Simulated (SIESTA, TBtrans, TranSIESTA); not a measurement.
# Green-function transport: Sb chain with two Si atoms in line (relaxed at zero bias, lead layers held), part 2 of 2

Aim: how much does the transmission of Sb chain with two Si atoms in line (relaxed at zero bias, lead layers held) hang on the level of theory, and what does each level cost? The current runs along the third cell vector; the first and last atoms are layers of the leads.

SIESTA 5.4.2, TranSIESTA 5.4.2 and TBtrans 5.4.2; PBE, numerical atomic orbitals (DZP), PseudoDojo norm-conserving files converted to PSML; other levels are named step by step (the session's first sound run).

So far, transmission at the Fermi level: step 5 (transmission at zero bias, case PBE, DZP) 1.45; step 7 (transmission at zero bias, case basis TZP, energy shift 0.002 Ry) 1.44. Also open channels of the lead: step 5 3.00.

## (9) Transmission at zero bias, case basis SZP

This step: PBE, numerical atomic orbitals (SZP), PseudoDojo norm-conserving files converted to PSML; open system by non-equilibrium Green functions (TBtrans 5.4.2).

Input file TBT.fdf:

```
TS.Voltage 0 eV
%block TBT.k
  1 0 0 0.0
  0 1 0 0.0
  0 0 1 0.0
%endblock TBT.k
%block TBT.Contour.line
  from -2.0125 eV to 2.0125 eV
  delta 0.025 eV
  method mid-rule
%endblock TBT.Contour.line
TBT.T.Bulk true
TBT.DOS.Gf true
TBT.T.Eig 3
TBT.Elecs.Eta 0.0001 eV
TBT.DOS.A true
TBT.Current.Orb true
%include DEV.fdf
```

Run with:

```console
> OMP_NUM_THREADS=1 mpirun -n 2 tbtrans TBT.fdf > szp.tbt0.out
```

It took 1.5 s on 2 MPI ranks of Arm Neoverse V2, shared host; peak memory 0.19 GiB.

One spin. Table of transmission by energy, zero at the Fermi level:

```tsv
energy (eV)	transmission
-2.000	0.748
-1.900	0.742
-1.800	0.735
-1.700	0.729
-1.600	0.769
-1.500	1.40
-1.400	2.56
-1.350	2.70
-1.300	2.57
-1.200	2.28
-1.100	2.22
-1.000	2.35
-0.900	2.56
-0.800	2.66
-0.700	2.51
-0.600	2.20
-0.500	1.91
-0.400	1.69
-0.300	1.56
-0.200	1.49
-0.100	1.47
0.000	1.50
0.100	1.58
0.200	1.71
0.300	1.90
0.400	2.14
0.500	2.40
0.600	2.60
0.675	2.67
0.700	2.67
0.800	2.57
0.900	2.39
1.000	2.19
1.100	2.02
1.200	1.89
1.300	1.81
1.400	1.75
1.500	1.72
1.600	1.70
1.700	1.68
1.800	1.62
1.900	1.45
2.000	0.969
```

The conductance is 1.50 G0, 3.4 % over that of the case PBE, DZP. The largest eigenchannels at the Fermi level pass 0.62, 0.44 and 0.44. By hand: Mott's formula S = −(π²k²T/3e) d ln T/dE has the factor 7.33 µV/K × eV at 300 K; T(−0.05 eV) = 1.478 and T(+0.05 eV) = 1.532 give a slope of 0.357 per eV and S ≈ -2.62 µV/K, against -2.64 from the full integral.

## (10) The junction at zero bias, case functional LDA

This step: LDA, numerical atomic orbitals (DZP), PseudoDojo norm-conserving files converted to PSML; open system by non-equilibrium Green functions (TranSIESTA 5.4.2).

Changed here: functional LDA. The functional moves the levels of the channel against the Fermi level. The electrode was run again at this level first.

Input file DEV.fdf:

```
SystemLabel DEV
NumberOfAtoms 12
NumberOfSpecies 2
%block ChemicalSpeciesLabel
  1 51 Sb
  2 14 Si
%endblock ChemicalSpeciesLabel
LatticeConstant 1.0 Ang
%block LatticeVectors
  9.000000 0.000000 0.000000
  0.000000 9.000000 0.000000
  0.000000 0.000000 31.873000
%endblock LatticeVectors
AtomicCoordinatesFormat Ang
%block AtomicCoordinatesAndAtomicSpecies
  4.500000 4.500000 1.375000 1
  4.500000 4.500000 4.125000 1
  4.500000 4.500000 6.875000 1
  4.500000 4.500000 9.509235 1
  4.500000 4.500000 12.447885 1
  4.500000 4.500000 14.819259 2
  4.500000 4.500000 17.053743 2
  4.500000 4.500000 19.425117 1
  4.500000 4.500000 22.363766 1
  4.500000 4.500000 24.998000 1
  4.500000 4.500000 27.748000 1
  4.500000 4.500000 30.498000 1
%endblock AtomicCoordinatesAndAtomicSpecies
XC.Functional LDA
XC.Authors PW92
PAO.BasisSize DZP
PAO.EnergyShift 0.01 Ry
PAO.SplitNorm 0.15
Mesh.Cutoff 250 Ry
ElectronicTemperature 300 K
Spin non-polarized
MaxSCFIterations 200
SCF.MustConverge true
SCF.DM.Tolerance 0.002
SCF.H.Tolerance 0.03 eV
TS.SCF.DM.Tolerance 0.0001
TS.SCF.H.Tolerance 2.205e-04 Ry
SCF.Mixer.Method Pulay
SCF.Mixer.Weight 0.1
SCF.Mixer.History 10
WriteMullikenPop 1
%block kgrid.MonkhorstPack
  1 0 0 0.0
  0 1 0 0.0
  0 0 5 0.0
%endblock kgrid.MonkhorstPack
%block TS.Elecs
  Left
  Right
%endblock TS.Elecs
%block TS.Elec.Left
  HS ELEC.TSHS
  DM-init bulk
  chemical-potential Left
  semi-inf-direction -A3
  electrode-position 1
  bulk true
  Eta 0.0001 eV
  Out-of-core true
  tbt.Out-of-core false
%endblock TS.Elec.Left
%block TS.Elec.Right
  HS ELEC.TSHS
  DM-init bulk
  chemical-potential Right
  semi-inf-direction +A3
  electrode-position end -1
  bulk true
  Eta 0.0001 eV
  Out-of-core true
  tbt.Out-of-core false
%endblock TS.Elec.Right
%block TS.ChemPots
  Left
  Right
%endblock TS.ChemPots
%block TS.ChemPot.Left
  mu V/2
  contour.eq
    begin
      C-Left
      T-Left
    end
%endblock TS.ChemPot.Left
%block TS.Contour.C-Left
  part circle
  from -50.0 eV + V/2 to -10 kT + V/2
  points 25
  method g-legendre
%endblock TS.Contour.C-Left
%block TS.Contour.T-Left
  part tail
  from prev to inf
  points 10
  method g-fermi
%endblock TS.Contour.T-Left
%block TS.ChemPot.Right
  mu -V/2
  contour.eq
    begin
      C-Right
      T-Right
    end
%endblock TS.ChemPot.Right
%block TS.Contour.C-Right
  part circle
  from -50.0 eV - V/2 to -10 kT - V/2
  points 25
  method g-legendre
%endblock TS.Contour.C-Right
%block TS.Contour.T-Right
  part tail
  from prev to inf
  points 10
  method g-fermi
%endblock TS.Contour.T-Right
TS.Elecs.Neglect.Principal true
TS.Contours.Eq.Pole 2.5 eV
%block TS.Contours.nEq
  neq
%endblock TS.Contours.nEq
%block TS.Contour.nEq.neq
  part line
  from -|V|/2 - 5 kT to |V|/2 + 5 kT
  delta 0.02 eV
  method mid-rule
%endblock TS.Contour.nEq.neq
SaveElectrostaticPotential true
DM.UseSaveDM true
SolutionMethod transiesta
TS.Voltage 0 eV
TS.SCF.dQ.Converge false
TS.Contours.nEq.Eta 0.005 eV
```

Run with:

```console
> OMP_NUM_THREADS=1 mpirun -n 2 siesta DEV.fdf > lda.scf0.out
```

It took 20 s on 2 MPI ranks; peak memory 0.74 GiB.

The open region is not held to a fixed charge; it ends 0.093 electron over neutrality, which can shift levels.

## (11) Transmission at zero bias, case functional LDA

This step: LDA, numerical atomic orbitals (DZP), PseudoDojo norm-conserving files converted to PSML; open system by non-equilibrium Green functions (TBtrans 5.4.2).

TBT.fdf is that of step 9.

Run with:

```console
> OMP_NUM_THREADS=1 mpirun -n 2 tbtrans TBT.fdf > lda.tbt0.out
```

The job ended after 2.3 s (2 MPI ranks; peak memory 0.19 GiB).

One spin. Table of transmission by energy, zero at the Fermi level:

```tsv
energy (eV)	transmission
-2.000	0.711
-1.900	0.703
-1.800	0.694
-1.700	0.686
-1.600	0.677
-1.500	1.12
-1.400	2.20
-1.325	2.65
-1.300	2.63
-1.200	2.36
-1.100	2.24
-1.000	2.31
-0.900	2.48
-0.800	2.60
-0.700	2.51
-0.600	2.23
-0.500	1.94
-0.400	1.71
-0.300	1.56
-0.200	1.47
-0.100	1.45
0.000	1.47
0.100	1.54
0.200	1.66
0.300	1.84
0.400	2.07
0.500	2.33
0.600	2.54
0.700	2.63
0.800	2.55
0.900	2.38
1.000	2.19
1.100	2.02
1.200	1.89
1.300	1.80
1.400	1.75
1.500	1.72
1.600	1.70
1.700	1.67
1.800	1.61
1.900	1.43
2.000	0.988
```

The conductance is 1.47 G0, 1.3 % over that of the case PBE, DZP. The largest eigenchannels at the Fermi level pass 0.57, 0.45 and 0.45.

## (12) Self-consistent junction, 0 V, case basis DZ

This step: PBE, numerical atomic orbitals (DZ), PseudoDojo norm-conserving files converted to PSML; open system by non-equilibrium Green functions (TranSIESTA 5.4.2).

Changed here: basis DZ. A smaller basis is cheaper as a rule and a larger one more complete; the conductance shows what that is worth. The electrode was run again at this level first.

Changes to DEV.fdf since step 10:

```diff
@@ -28,5 +28,5 @@
 %endblock AtomicCoordinatesAndAtomicSpecies
-XC.Functional LDA
-XC.Authors PW92
-PAO.BasisSize DZP
+XC.Functional GGA
+XC.Authors PBE
+PAO.BasisSize DZ
 PAO.EnergyShift 0.01 Ry
```

Run with:

```console
> OMP_NUM_THREADS=1 mpirun -n 2 siesta DEV.fdf > dz.scf0.out
```

Elapsed: 24 s, on 2 MPI ranks; peak memory 0.68 GiB.

The open region is not held to a fixed charge; it ends 0.11 electron over neutrality, which is much: levels can be shifted.

## (13) T(E) at 0 V, case basis DZ

This step: PBE, numerical atomic orbitals (DZ), PseudoDojo norm-conserving files converted to PSML; open system by non-equilibrium Green functions (TBtrans 5.4.2).

TBT.fdf is that of step 11.

Run with:

```console
> OMP_NUM_THREADS=1 mpirun -n 2 tbtrans TBT.fdf > dz.tbt0.out
```

Run time: 1.5 s. Hardware: 2 MPI ranks; peak memory 0.19 GiB.

One spin. Transmission against energy, zero at the Fermi level:

energy (eV), transmission and a bar from the least value:
```
   -2.000       0.67 
   -1.900       0.66 
   -1.800       0.66 
   -1.700       0.84 ###
   -1.600       2.01 #####################
   -1.525       2.64 ##############################
   -1.500       2.58 #############################
   -1.400       2.14 #######################
   -1.300       1.95 ####################
   -1.200       1.97 ####################
   -1.100       2.13 ######################
   -1.000       2.37 ##########################
   -0.900       2.56 #############################
   -0.850       2.58 #############################
   -0.800       2.54 #############################
   -0.700       2.31 #########################
   -0.600       2.02 #####################
   -0.500       1.77 #################
   -0.400       1.59 ##############
   -0.300       1.48 ############
   -0.200       1.42 ############
   -0.100       1.40 ###########
    0.000       1.42 ###########
    0.100       1.47 ############
    0.200       1.57 ##############
    0.300       1.70 ################
    0.400       1.88 ###################
    0.500       2.09 ######################
    0.600       2.31 #########################
    0.700       2.48 ############################
    0.800       2.55 #############################
    0.825       2.56 #############################
    0.900       2.52 ############################
    1.000       2.42 ###########################
    1.100       2.28 #########################
    1.200       2.15 #######################
    1.300       2.05 #####################
    1.400       1.98 ####################
    1.500       1.94 ###################
    1.600       1.93 ###################
    1.700       1.92 ###################
    1.800       1.83 ##################
    1.900       0.85 ###
    2.000       0.88 ###
```

The conductance is 1.42 G0, 2.5 % under that of the case PBE, DZP. The largest eigenchannels at the Fermi level pass 0.52, 0.45 and 0.45.

## (14) The ladder of levels

This step: transmission of one junction over levels of basis, functional and code, with cost (SIESTA post-processed).

The levels are set side by side. They share one geometry, unless a row names other leads, so they differ by the settings that each row names.

Times from shared hosts. Ladder, by row:

```tsv
level	program	T at E_F, sum over listed spins	conductance (G0)	r.m.s. of T(E) from the first row	core-minutes, all zero-bias steps
PBE, DZP	TBtrans	1.45	1.456	0	1.31
basis TZP, energy shift 0.002 Ry	TBtrans	1.436	1.441	0.01858	2.13
basis SZP	TBtrans	1.499	1.505	0.05922	1.06
functional LDA	TBtrans	1.469	1.475	0.04048	0.85
basis DZ	TBtrans	1.415	1.42	0.3601	0.97
```

1e-10 stands for smaller values and for energies where a level's lead has no channel. Table of transmission by energy, zero at the Fermi level:

```tsv
energy (eV)	PBE, DZP	basis TZP, energy shift 0.002 Ry	basis SZP	functional LDA	basis DZ
-2.000	0.712	0.714	0.748	0.711	0.670
-1.800	0.694	0.695	0.735	0.694	0.658
-1.600	0.702	0.697	0.769	0.677	2.01
-1.400	2.37	2.30	2.56	2.20	2.14
-1.350	2.64	2.62	2.70	2.59	2.01
-1.325	2.64	2.64	2.65	2.65	1.97
-1.200	2.29	2.31	2.28	2.36	1.97
-1.000	2.30	2.28	2.35	2.31	2.37
-0.800	2.60	2.59	2.66	2.60	2.54
-0.600	2.18	2.18	2.20	2.23	2.02
-0.400	1.66	1.66	1.69	1.71	1.59
-0.200	1.45	1.44	1.49	1.47	1.42
0.000	1.45	1.44	1.50	1.47	1.42
0.200	1.65	1.63	1.71	1.66	1.57
0.400	2.07	2.04	2.14	2.07	1.88
0.600	2.53	2.51	2.60	2.54	2.31
0.675	2.60	2.59	2.67	2.62	2.44
0.700	2.61	2.59	2.67	2.63	2.48
0.800	2.53	2.53	2.57	2.55	2.55
1.000	2.17	2.17	2.19	2.19	2.42
1.200	1.88	1.89	1.89	1.89	2.15
1.400	1.75	1.76	1.75	1.75	1.98
1.600	1.70	1.72	1.70	1.70	1.93
1.800	1.62	1.65	1.62	1.61	1.83
2.000	0.976	0.981	0.969	0.988	0.883
```

## (15) Summary of results

```
conductance, PBE, DZP                                                                : 1.46 G₀
conductance, basis TZP, energy shift 0.002 Ry                                        : 1.44 G₀
conductance, basis SZP                                                               : 1.50 G₀
conductance, functional LDA                                                          : 1.47 G₀
conductance, basis DZ                                                                : 1.42 G₀
largest force component left on a free atom in the relaxation shown, at its settings : 0.0362 eV/Å
```

What this shows: The conductance is 1.46 G0 by PBE, DZP and spans 1.42 (basis DZ) to 1.50 G0 (basis SZP) over the 5 levels of the ladder counted here; side tests aren't counted. So the choice hardly matters here. In the case PBE, DZP the junction passes 49 % of what the lead's channels allow. Among rungs that give a conductance the cost spans 0.85 to 2.1 core-minutes on shared hosts, where costs within about 30 % count as alike and the number of cycles enters too; among the ladder's rungs the cheapest within 10 % of the conductance by PBE, DZP is functional LDA, basis DZ or basis SZP, a match at the Fermi level that need not hold over the whole curve. The open region's charge is off by over 0.1 electron in 2 of the runs shown, so levels there can be shifted. The leads are evenly spaced chains of single atoms, an idealisation: real ones can dimerise or buckle, and some carry moments. Of the session's 20 records, 7 are not shown: repeated electrode runs and relaxations, cycles of the same form as earlier ones, some side tests of settings, or summaries that rest on unsound runs.

[Logs are printed without paths, hosts, clocks, repeated set-up lines and the standing remarks that a program may print on its own settings, such as how far it seeks lower states.]

[Hosts, paths, dates, database ids (printed as entryN), source tags and the programs' standing remarks are cut or masked in the printed files.]
